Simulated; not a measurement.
## 2H-TaSeTe monolayer in a perpendicular field

Wanted: the out-of-plane response of the 2H-TaSeTe monolayer. A positive field points along +c.

Main program and level: unnamed code; plane-wave DFT, PBE-D3(BJ), built-in PAW.

## Step 1: The structure

The cell holds 3 atoms: 1 Te, 1 Ta and 1 Se. Cell: a = 3.722 Å, b = 3.722 Å, c = 38.407 Å, α = 90.0°, β = 90.0°, γ = 120.0°. Vacuum lies along c.

## Step 2: Relaxation

The starting cell is a guess, so the in-plane lattice and the atoms are relaxed first, with the slab cut off from its images along the normal.

Input file input.yaml:

```yaml
crystal:
  lattice:
    - [3.72226, 0.0, 0.0]
    - [-1.86113, 3.2235717195, 0.0]
    - [0.0, 0.0, 38.4074418531]
  atoms:
    - { symbol: Te, position: [0.3333333333, 0.6666666667, 0.4517353711] }
    - { symbol: Ta, position: [0.0, 0.0, 0.5035900551], spin: 1.0 }
    - { symbol: Se, position: [0.3333333333, 0.6666666667, 0.5482646289] }
  periodic: [true, true, false]
magnetization:
  spin_polarized: true
kpoints:
  mp_grid: { grid: [12, 12, 1] }
hamiltonian:
  xc: pbe
  dispersion: d3bj
scf:
  occupations: { method: fermi_dirac, width: 0.05 }
  convergence: { dr2_threshold: 1.0e-09 }
relax:
  f_tol: 0.004
  max_steps: 90
  cell: {}
output:
  write_potential: true
  write_density: true
  volumetric_format: npy
```

Launch:

```console
> dft run input.yaml --threads 4 --pin off --max-ram 6144MiB --backend cpu --events-out ev --progress --plain --runs-dir out
```

Numbers of over 12 decimals in the logs are rounded to 6 here.

What it wrote:

```text
Warning: relax.cell: scf.convergence.dr2_threshold = 1e-9 eV is looser than the 1.5966452377e-10 eV advised for a relaxation that steers and ends on the stress (1e-10 eV for each atom of the cell: 3, times the square of relax.cell.stress_2d_tol = 0.05 N/m over 13.7 Å (the atoms' height at the walk's start and 5 Å past either face), 3.648e-2 GPa, over a crystal's default 0.05). What an SCF threshold leaves in a stress goes as its square root, and in the free energy as the threshold itself, and one threshold admits the most on a small cell: [figures from the program's tests cut] Set scf.convergence.dr2_threshold to 1.5966452377e-10 eV or tighter. [rest of the remark cut]
Engine: dft, x86_64-unknown-linux-gnu
Pseudopotentials: kind: paw
Pseudopotential: Te, paw, valence charge 16, recommended cutoff 420 eV (normal), Te.paw
Pseudopotential: Ta, paw, valence charge 13, recommended cutoff 420 eV (normal), Ta.paw
Pseudopotential: Se, paw, valence charge 16, recommended cutoff 420 eV (normal), Se.paw
Functional definition: PBE
  parameter kappa = 0.804
  parameter beta = 0.066725
  exchange = pbe_x(kappa = kappa, mu = beta*pi^2/3)
  correlation = pbe_c(beta = beta)
Crystal: 3 atoms, lattice volume = 460.850 Å³
Basis set: ecut = 420 eV, 9033 PW (Γ), exchange–correlation on 50×50×540 points (8 copies of the dense FFT grid, shifted against one another)
Bands: 28, of which v1, the nominal top of the filled ones, is band 23 counted from 1 (22 counted from 0)
Symmetry: 6 space group operations
Space group: P3m1 (ITA 156), of the structure as read, at distance tolerance 7.7e-5 Å
Magnetic group: BNS 156.49 (UNI 1279), of the structure as read, at distance tolerance 7.7e-5 Å
k-points: 19 of 144 (time reversal used)
Non-local potential: Te, projectors of the file, l = 0: 2, l = 1: 2, l = 2: 2, l = 3: 2
Non-local potential: Ta, projectors of the file, l = 0: 3, l = 1: 2, l = 2: 2, l = 3: 1
Non-local potential: Se, projectors of the file, l = 0: 2, l = 1: 2, l = 2: 3, l = 3: 1
PAW form: soft (Blöchl's): semilocal exchange-correlation on the pseudo side does not see the compensation charge
PAW one-centre angular grid: Te, 590 points (default); XC on 64 Gauss nodes
PAW one-centre angular grid: Ta, 590 points (default); XC on 64 Gauss nodes
PAW one-centre angular grid: Se, 590 points (default); XC on 64 Gauss nodes
Initial density: superposition of atomic densities (neutral atoms: chi_scale 0, normalization atom)
Starting moments: Σ|m| = 1 μB on 1 of 3 sites
Initial wavefunctions: pseudopotential atomic-orbital guess
Functional: x = pbe(κ = 0.804, μ = 0.219515), c = pbe(β = 0.066725)
iter 1 solved again at ethr=3.10e-3 eV; its pass at ethr=3.10e-3 eV (dr2=1.39e0 eV) is discarded
SCF iter   1: F=—  HF=-22383.831299 eV  |F-HF|=—  |Δ(HF+E_count)|=         —  Δρ=7.55e-3 (↑7.55e-3 ↓6.45e-3)  dr2=1.40e0  dr2_m=2.09e-2  M=0.727 μB ∫|m|=0.860 μB  β_m=0.30  ethr=3.10e-3  ⟨swp⟩=1.8  Hψ=8785  notcnv=0
Mixer restart at iter 1: flushing history
preconditioner: auto → LDOS  [metal: Δε(μ)=0.078 eV  Ē_g=7.647 eV  σ=0.050 eV  W_gap=0.37  n_scr=22 (ndim 8)  ℏωp=7.1 eV  f_vac=0.793  D(μ)=1.60/eV (n_scr^D=8)]
spin=Collinear: LDOS preconditioning applied to the charge; magnetization (m = ρ↑ − ρ↓) channel mixes plain (no charge-response kernel on spin).
SCF iter   2: F=—  HF=-22383.593781 eV  |F-HF|=—  |Δ(HF+E_count)|=   2.38e-1  Δρ=5.17e-3 (↑5.17e-3 ↓4.47e-3)  dr2=4.99e-1  dr2_m=1.11e-2  M=0.728 μB ∫|m|=0.852 μB  β_m=0.51  ethr=3.10e-3  ⟨swp⟩=2.8  Hψ=1615  notcnv=0
SCF iter   3: F=—  HF=-22383.504836 eV  |F-HF|=—  |Δ(HF+E_count)|=   8.89e-2  Δρ=1.58e-3 (↑1.49e-3 ↓1.58e-3)  dr2=2.85e-2  dr2_m=1.33e-3  M=0.715 μB ∫|m|=0.810 μB  β_m=0.58  ethr=1.11e-3  ⟨swp⟩=4.2  Hψ=2073  notcnv=0  defer=1
SCF iter   4: F=—  HF=-22383.512043 eV  |F-HF|=—  |Δ(HF+E_count)|=         —  Δρ=6.88e-4 (↑6.88e-4 ↓5.65e-4)  dr2=2.32e-3  dr2_m=1.00e-3  M=0.668 μB ∫|m|=0.733 μB  β_m=0.58  ethr=6.32e-5  ⟨swp⟩=3.1  Hψ=2262  notcnv=0  defer=30
SCF iter   5: F=—  HF=-22383.513367 eV  |F-HF|=—  |Δ(HF+E_count)|=   1.32e-3  Δρ=3.00e-4 (↑2.93e-4 ↓3.00e-4)  dr2=1.89e-4  dr2_m=2.79e-4  M=0.662 μB ∫|m|=0.716 μB  β_m=0.79  ethr=5.16e-6  ⟨swp⟩=3.2  Hψ=1963  notcnv=0  defer=30
SCF iter   6: F=—  HF=-22383.513906 eV  |F-HF|=—  |Δ(HF+E_count)|=   5.39e-4  Δρ=1.27e-4 (↑1.27e-4 ↓1.08e-4)  dr2=3.77e-5  dr2_m=5.41e-5  M=0.647 μB ∫|m|=0.691 μB  β_m=0.81  ethr=4.21e-7  ⟨swp⟩=3.4  Hψ=2380  notcnv=0  defer=30
SCF iter   7: F=—  HF=-22383.513955 eV  |F-HF|=—  |Δ(HF+E_count)|=   4.95e-5  Δρ=7.02e-5 (↑5.69e-5 ↓7.02e-5)  dr2=8.22e-6  dr2_m=1.64e-5  M=0.638 μB ∫|m|=0.677 μB  β_m=0.90  ethr=8.38e-8  ⟨swp⟩=2.9  Hψ=2249  notcnv=0  defer=31
SCF iter   8: F=—  HF=-22383.514002 eV  |F-HF|=—  |Δ(HF+E_count)|=   4.64e-5  Δρ=2.96e-5 (↑2.96e-5 ↓2.90e-5)  dr2=4.02e-6  dr2_m=2.96e-6  M=0.625 μB ∫|m|=0.661 μB  β_m=0.95  ethr=1.83e-8  ⟨swp⟩=4.0  Hψ=2399  notcnv=0  defer=31
SCF iter   9: F=—  HF=-22383.514016 eV  |F-HF|=—  |Δ(HF+E_count)|=   1.38e-5  Δρ=1.27e-5 (↑1.26e-5 ↓1.27e-5)  dr2=1.53e-6  dr2_m=4.67e-7  M=0.616 μB ∫|m|=0.651 μB  β_m=0.96  ethr=8.94e-9  ⟨swp⟩=3.4  Hψ=2306  notcnv=0  defer=31
SCF iter  10: F=—  HF=-22383.514018 eV  |F-HF|=—  |Δ(HF+E_count)|=   2.60e-6  Δρ=5.92e-6 (↑4.86e-6 ↓5.92e-6)  dr2=1.87e-7  dr2_m=9.85e-8  M=0.613 μB ∫|m|=0.648 μB  β_m=0.93  ethr=3.40e-9  ⟨swp⟩=3.4  Hψ=2552  notcnv=0  defer=31
SCF iter  11: F=—  HF=-22383.514019 eV  |F-HF|=—  |Δ(HF+E_count)|=   6.36e-7  Δρ=1.72e-6 (↑1.72e-6 ↓1.67e-6)  dr2=4.90e-8  dr2_m=8.00e-9  M=0.611 μB ∫|m|=0.646 μB  β_m=0.84  ethr=4.16e-10  ⟨swp⟩=3.8  Hψ=2402  notcnv=0  defer=31
SCF iter  12: F=—  HF=-22383.514019 eV  |F-HF|=—  |Δ(HF+E_count)|=   9.46e-8  Δρ=6.34e-7 (↑5.50e-7 ↓6.34e-7)  dr2=4.29e-9  dr2_m=1.19e-9  M=0.610 μB ∫|m|=0.645 μB  β_m=0.89  ethr=1.09e-10  ⟨swp⟩=3.0  Hψ=2257  notcnv=0  defer=31
SCF iter  13: F=-22383.514019 eV  HF=-22383.514019 eV  |F-HF|=1.94e-9  |Δ(HF+E_count)|=   1.62e-8  Δρ=1.64e-7 (↑1.64e-7 ↓1.27e-7)  dr2=1.98e-10  dr2_m=6.11e-11  M=0.610 μB ∫|m|=0.645 μB  ethr=2.22e-12  ⟨swp⟩=10.7  Hψ=9049  notcnv=0
SCF 1 converged in 13 iterations: F = -22383.514019 eV  dr2 = 1.98e-10
  greatest PAW one-centre occupation: 1.000 electrons in one spin orbital (limit 2), on the Se atom at site 2 (counted from 0), in its partial waves of l = 2
relax step   1: F+E_penalty+E_count = -22383.51401893 eV  Δ(F+E_penalty+E_count) = +0.000e0 eV  max|allowed force component| = 1.857e0 eV/Å  Δτ_max = 0.0000 Å  P = -7.092 N/m  Ω = 460.850 Å³  fix = [c, alpha, beta]  reactions: c +0.000 N/m  (13 SCF iters, accepted)
[...]
relax step   3: F+E_penalty+E_count = -22383.97669194 eV  Δ(F+E_penalty+E_count) = -1.266e-1 eV  max|allowed force component| = 1.581e-1 eV/Å  Δτ_max = 0.0776 Å  P = -0.753 N/m  Ω = 424.311 Å³  energy of the carried Pulay correction = +1.031e-3 eV  fix = [c, alpha, beta]  reactions: c -0.000 N/m  (12 SCF iters, accepted)
[...]
relax step   4: F+E_penalty+E_count = -22383.98108199 eV  Δ(F+E_penalty+E_count) = -4.390e-3 eV  max|allowed force component| = 2.322e-2 eV/Å  Δτ_max = 0.0118 Å  P = +0.146 N/m  Ω = 417.741 Å³  energy of the carried Pulay correction = +1.226e-3 eV  fix = [c, alpha, beta]  reactions: c +0.000 N/m  (11 SCF iters, accepted)
[...]
relax step   5: F+E_penalty+E_count = -22383.98115843 eV  Δ(F+E_penalty+E_count) = -7.644e-5 eV  max|allowed force component| = 5.464e-3 eV/Å  Δτ_max = 0.0006 Å  P = -0.012 N/m  Ω = 418.602 Å³  energy of the carried Pulay correction = +1.200e-3 eV  fix = [c, alpha, beta]  reactions: c -0.000 N/m  (9 SCF iters, accepted)
[...]
relax step   6: F+E_penalty+E_count = -22383.98116062 eV  Δ(F+E_penalty+E_count) = -2.189e-6 eV  max|allowed force component| = 1.524e-3 eV/Å  Δτ_max = 0.0004 Å  P = +0.002 N/m  Ω = 418.586 Å³  energy of the carried Pulay correction = +1.200e-3 eV  fix = [c, alpha, beta]  reactions: c +0.000 N/m  (5 SCF iters, accepted)
Basis set: ecut = 420 eV, 8091 PW (Γ), exchange–correlation on 48×48×540 points (8 copies of the dense FFT grid, shifted against one another)
Initial wavefunctions: pseudopotential atomic-orbital guess (no wavefunctions were taken with the density)
iter 1 solved again at ethr=2.00e-7 eV; its pass at ethr=3.10e-3 eV (dr2=8.99e-5 eV) is discarded
SCF iter   1: F=—  HF=-22383.980131 eV  |F-HF|=—  |Δ(HF+E_count)|=         —  Δρ=1.89e-5 (↑1.89e-5 ↓1.89e-5)  dr2=7.49e-7  dr2_m=2.87e-11  M=-0.000 μB ∫|m|=0.000 μB  β_m=0.65  ethr=2.00e-7  ⟨swp⟩=7.0  Hψ=12420  notcnv=0
spin=Collinear: LDOS preconditioning applied to the charge; magnetization (m = ρ↑ − ρ↓) channel mixes plain (no charge-response kernel on spin).
SCF iter   2: F=—  HF=-22383.980151 eV  |F-HF|=—  |Δ(HF+E_count)|=   1.95e-5  Δρ=6.60e-6 (↑6.60e-6 ↓6.60e-6)  dr2=1.42e-7  dr2_m=2.45e-11  M=-0.000 μB ∫|m|=0.000 μB  β_m=0.52  ethr=1.67e-9  ⟨swp⟩=3.7  Hψ=2547  notcnv=0
SCF iter   3: F=—  HF=-22383.980151 eV  |F-HF|=—  |Δ(HF+E_count)|=   1.71e-7  Δρ=2.48e-6 (↑2.48e-6 ↓2.48e-6)  dr2=1.44e-8  dr2_m=2.13e-11  M=-0.000 μB ∫|m|=0.000 μB  β_m=0.60  ethr=3.14e-10  ⟨swp⟩=3.2  Hψ=2368  notcnv=0
SCF iter   4: F=—  HF=-22383.980151 eV  |F-HF|=—  |Δ(HF+E_count)|=   4.68e-8  Δρ=3.46e-7 (↑3.46e-7 ↓3.42e-7)  dr2=6.61e-10  dr2_m=1.41e-11  M=-0.000 μB ∫|m|=0.000 μB  β_m=0.67  ethr=3.19e-11  ⟨swp⟩=2.9  Hψ=2127  notcnv=0
SCF iter   5: F=-22383.980151 eV  HF=-22383.980151 eV  |F-HF|=1.57e-9  |Δ(HF+E_count)|=   3.79e-9  Δρ=9.20e-8 (↑9.20e-8 ↓8.18e-8)  dr2=9.19e-11  dr2_m=6.74e-12  M=-0.000 μB ∫|m|=0.000 μB  ethr=1.47e-12  ⟨swp⟩=12.9  Hψ=8544  notcnv=0
the starting moments were not kept: the SCF closed with an absolute magnetisation of 7.6e-5 μB, where they sum to 1 μB in size (1 site). That is at most 0.1 of that sum. Measured as dr2_m measures the in/out step, that magnetisation stands 6.8e-10 eV from none, at or under the dr2_threshold of 1.0e-9 eV: it is no larger than a step whose dr2_m would equal this threshold.
SCF 7 converged in 5 iterations: F = -22383.980151 eV  dr2 = 9.19e-11
relax step   7: F+E_penalty+E_count = -22383.98015104 eV  Δ(F+E_penalty+E_count) = +1.010e-3 eV  max|allowed force component| = 1.822e-3 eV/Å  Δτ_max = 0.0000 Å  P = -0.005 N/m  Ω = 418.586 Å³  fix = [c, alpha, beta]  reactions: c -0.000 N/m  stress off target by 5.39e-3 N/m on what of the cell is left free  SCF on the basis re-selected at this cell (its energy is not comparable with the rows above)  (5 SCF iters)
basis re-selected at this cell: Δ(F+E_penalty+E_count) = +1.010e-3 eV, ΔP = -0.007 N/m vs the last step (what re-selecting the basis moved, of the pressure what is left beyond the Pulay correction that the steps carried, after the strain that the cell walked since its last selection, with what the two solves' SCF thresholds leave and, on support functions, any second-order correction that the steps lacked; it is no measure of the basis error at this ecutwfc). The dense FFT grid was sized anew with the basis: this SCF ran on 24×24×270 points, the steps before it on 25×25×270, so part of this shift can come from that change (see relax.cell in the input reference). [rest of the remark cut]
WARN: The output density's exchange-correlation potential varies sharply where the density is thin. Do not read a vacuum level from v_tot or v_xc, or from such a field of the output density. On a cell that repeats whose density bears no net charge and no dipole along the vacuum's axis use v_es (v_loc + v_h of the components); under efield.dipole_correction with no amplitude use v_es + v_field, which holds any externa [...]
SCF converged after 5 iterations
Magnetization: -0.0001 μB (22.5000 up, 22.5000 down)
Absolute magnetization: 0.0001 μB (∫|ρ↑−ρ↓|, with the PAW one-centre terms)
Spin contamination: 0.0000 ħ² per cell (⟨S²⟩ above its minimum at these occupations)
Per-site moments (μB) at R_I (Å): [(-2.42421185170011e-6, 1.155866), (-3.471744709126126e-5, 1.070869), (-3.581621544411405e-6, 1.070869)]
Free energy (F): -22383.980151 eV
Harris-Foulkes:  -22383.980151 eV  (|F-HF|=1.57e-9)
Internal energy: -22383.954872 eV  (E = F + TS)
E sigma→0 (E₀):  -22383.967512 eV
Entropy (-TS):   -0.025279 eV (-8.426 meV/atom)
Fermi energy:    -4.982326 eV
--- Per-component energies (eV) ---
  E_band       = -1487.223348
  E_kinetic    = 665.953999
  E_local      = -135381.047721  (includes V_loc(G=0)·N_el)
  E_nonlocal   = -891.625485
  E_hartree    = 67400.422455
  E_xc         = -447.403775
  E_vxc        = -406.950331  (∫ρ·V_xc dr)
  E_paw        = -14970.474630  (= ΣΔE_a)
  E_vpaw       = -274.396983  (= ΣTr[D̂ρ^β])
  E_aug_tail   = -0.000599  (compensation charges beyond the density's cutoff)
  E_ewald      = 61241.240044
  E_disp       = -1.019160  (pairwise vdW)
  E_smearing   = -0.025279  (= −TS)
  E_closure    = 0.000000  (closes the sum)
  Σ components = -22383.980151   (vs F -22383.980151, Δ=0.00e0)
--- Forces (eV/Å), atoms counted from 1 ---
  atom   1  Te     0.00000000     0.00000000    -0.00182201
  atom   2  Ta    -0.00000000     0.00000000     0.00099104
  atom   3  Se     0.00000000     0.00000000     0.00083146
  max |Σ_I F_I| component: 4.95e-7 eV/Å
--- 2D stress c σ (N/m, compression-positive) ---
       -0.005390       0.000000      -0.000000
        0.000000      -0.005390       0.000000
       -0.000000       0.000000      -0.000000
  P = ½ c Tr σ = -0.0054 N/m
--- Band table (eV; the first three rows and the last of 38) ---
  k-point 0 ↑: bands = [... 19 lower, -6.8673, -5.3930, -5.3930, -4.4356, -1.9207, -1.9207, -1.4921, -1.4921, ... 1 higher]
  k-point 1 ↑: bands = [... 19 lower, -6.8106, -5.5937, -5.5077, -4.4852, -2.1183, -1.9255, -1.8531, -1.5242, ... 1 higher]
  k-point 2 ↑: bands = [... 19 lower, -6.9855, -6.0366, -5.7102, -4.7214, -2.5671, -2.1093, -2.0338, -1.2513, ... 1 higher]
  k-point 18 ↓: bands = [... 19 lower, -8.2221, -7.9028, -6.6355, -4.4844, -3.1090, -1.8914, -1.2353, -0.0050, ... 1 higher]
  the weakly bound empty levels are not read free of the cell's end (no_gap_told)
--- Relaxed structure (6 steps of the walk, 6 accepted, 1 SCFs on fresh bases) ---
  F+E_penalty+E_count = -22383.98015104 eV   max|allowed force component| = 1.822e-3 eV/Å   (the final SCF, on the basis selected at the relaxed cell)
  cell:  # Å, volume = 418.5858 Å³
    - [3.547474, -1.2936743073770665e-17, 0]
    - [-1.773737, 3.072203, 0]
    - [0, 0, 38.4074418531]
  atoms:
    - { symbol: Te, position: [0.333333, 0.666667, 0.454159] }
    - { symbol: Ta, position: [0, -3.700743415524895e-17, 0.503949] }
    - { symbol: Se, position: [0.333333, 0.666667, 0.545482] }
```

Elapsed: 62 s, on 4 threads of Intel Xeon Platinum 8559C (Emerald Rapids), shared host; peak memory 1.1 GiB.

Relaxation path:

```csv
step,energy less that of the first step (eV),largest force component (eV/Å),volume (Å³)
1,0.0000,1.8568,460.85
2,-0.3360,0.5777,451.17
3,-0.4627,0.1581,424.31
4,-0.4671,0.0232,417.74
5,-0.4671,0.0055,418.60
6,-0.4671,0.0015,418.59
7*,-0.4661,0.0018,418.59
```

Relaxation steps marked * repeat the geometry before them on a plane-wave basis chosen anew for their cell, so energy and pressure can jump there.

The run keeps the 6 symmetry operations that it works with, so distortions that break them were not tested.

```csv
cell as run,before,after,change
a (Å),3.722,3.547,-4.7 %
b (Å),3.722,3.547,-4.7 %
```

The atoms that moved most (Å, along periodic axes as changes of fractional coordinates times the final cell, across vacuum about the mean position):

```csv
atom,dx,dy,dz,length
Se3,0.000,0.000,-0.107,0.107
Te1,0.000,0.000,0.093,0.093
Ta2,0.000,0.000,0.014,0.014
```

The relaxed structure:

```
Te Ta Se
1.0
     3.54747    0.00000    0.00000
    -1.77374    3.07220    0.00000
     0.00000    0.00000   38.40744
Te Ta Se
1 1 1
Direct
  0.33333 0.66667 0.45416
  0.00000 0.00000 0.50395
  0.33333 0.66667 0.54548
```

This step gave:

- energy at zero smearing: -22383.9675 eV

The lattice constant a goes from 3.722 to 3.547 Å.

[end of part 1 of 3]

[Logs are printed without paths, hosts, clocks, repeated set-up lines and the standing remarks that a program may print on its own settings, such as how far it seeks lower states.]

[Hosts, paths, dates, database ids (printed as entryN), source tags and the programs' standing remarks are cut or masked in the printed files.]

[Maps of the electrostatic potential energy from the program leave out the sawtooth potential of an applied field or a dipole correction, so their vacuum need not be flat; planar profiles and work functions include it.]
